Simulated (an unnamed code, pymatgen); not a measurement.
# Diffraction from AlZnSi with Al on site 3 exchanged with Zn on site 1

Space group P-6m2 (no. 187), a = 4.4047 Å, c = 2.8446 Å.

```
site  atom    x    y    z
  1a    Zn    0    0    0
  1d    Si  1/3  2/3  1/2
  1f    Al  2/3  1/3  1/2
```

A made-up structure: cell and coordinates come from a PBEsol relaxation of a made-up starting structure.

The pattern is calculated, not measured: kinematic powder X-ray diffraction, neutral independent atoms without anomalous dispersion, Lorentz-polarisation factor of an unpolarised beam without monochromator (pymatgen; isotropic B of 1.02 Å² (Zn), 1.26 Å² (Si) and 1.33 Å² (Al)).

Radiation: Mo Kα1 X-rays, λ = 0.7093 Å; lines of intensity 0.1 or more. Sites are counted in the order of the table. The series: Al on site 3 exchanged with Zn on site 1. At x = 0.4 the mixed sites hold 0.6 Zn, 0.4 Al (multiplicity 1); 0.6 Al, 0.4 Zn (multiplicity 1), and the other members scale with x.

The cell is held, so positions stay and only intensities move (strongest line of each pattern = 100).

```
2θ (°)  hkl  x = 0   0.05   0.08    0.4
 10.67  100   36.9   32.1   29.4   10.7
 14.32  001    0.8    0.4    0.2    1.5
 17.89  101  100.0  100.0  100.0  100.0
 18.53  110   73.2   74.9   75.9   86.5
 21.43  200    5.9    5.1    4.7    1.8
 23.50  111    1.3    0.8    0.5    1.8
 25.87  201   30.4   30.4   30.4   30.4
 28.48  210    4.3    3.8    3.4    1.3
 28.88  002    5.5    5.7    5.8    6.5
 30.87  102    3.1    2.7    2.5    0.9
 32.02  211   27.3   27.3   27.3   27.3
 32.39  300   10.7   10.9   11.0   12.6
 34.53  112   16.3   16.7   16.9   19.3
 35.58  301    0.2    0.1   <0.1    0.4
 36.24  202    1.6    1.4    1.3    0.5
 37.58  220    5.6    5.7    5.8    6.6
 39.17  310    1.1    1.0    0.9    0.3
 40.41  221    0.1   <0.1   <0.1    0.2
 41.01  212    1.8    1.6    1.4    0.5
 41.91  311    8.1    8.1    8.1    8.1
 43.66  400    0.3    0.3    0.3   <0.1
 43.94  302    5.2    5.3    5.4    6.1
 45.34  103    2.7    2.7    2.7    2.7
 46.19  401    2.4    2.4    2.4    2.4
 47.81  320    0.4    0.4    0.3    0.1
 48.07  222    3.1    3.2    3.3    3.7
 49.38  203    1.7    1.7    1.7    1.6
 49.39  312    0.7    0.6    0.6    0.2
```

Among lines that reach an intensity of 2 and stay in both lists, at x = 0.4 110 rises most in proportion (73.2 to 86.5) and 100 falls most (36.9 to 10.7). Each list is scaled to its own strongest line, so a change of that line moves all others; ratios of lines are what counts.

The contrast between Al and Zn is 17 electrons for X-rays and 2.23 fm for neutrons (3.449 and 5.68 fm).

**Question.** A further sample has I(110) = 83.30 and I(100) = 14.24. What is x?

The ratio I(110)/I(100) runs 1.986 at 0, 2.335 at 0.05, 2.585 at 0.08, 8.103 at 0.4. The sample's 5.850 interpolates to 0.309 on a logarithmic scale of the ratio; the value used was 0.3.

The same ends with neutrons of λ = 1 Å (no thermal factor), 2θ from 1° to 50°, the lines of either list (24 at most); a dash means under 0.1:

```csv
2θ (°),hkl,x = 0,0.4
15.06,100,6.0,0.5
20.25,001,1.1,4.3
25.33,101,100.0,99.1
26.24,110,91.3,100.0
30.39,200,1.5,0.1
33.37,111,2.4,9.9
36.80,201,49.6,49.2
40.58,210,1.8,0.2
41.16,002,13.2,14.5
44.07,102,1.6,0.1
45.76,211,67.4,66.7
46.31,300,32.2,35.3
49.48,112,57.6,63.1
```

Wall times in the study that this comes from, which may hold more runs than are used here (AlZnSi), all on 4 threads of Intel Xeon Platinum 8259CL at 2.50GHz (Skylake/Cascade Lake), shared host:

| program | run | level | atoms | k-mesh | cutoff | runs | wall time |
| --- | --- | --- | --- | --- | --- | --- | --- |
| pymatgen | X-ray powder pattern | – | – | – | – | 5 | 1.8 to 1.9 s each |
| pymatgen | neutron powder pattern | – | – | – | – | 2 | 1.8 s each |
| unnamed code | cell relaxation | PBEsol | 3 | 9×9×7 | 420 eV | 1 | 28 s |

[Logs are printed without paths, hosts, clocks, repeated set-up lines and the standing remarks that a program may print on its own settings, such as how far it seeks lower states.]

[A formula made up here can match a known compound.]
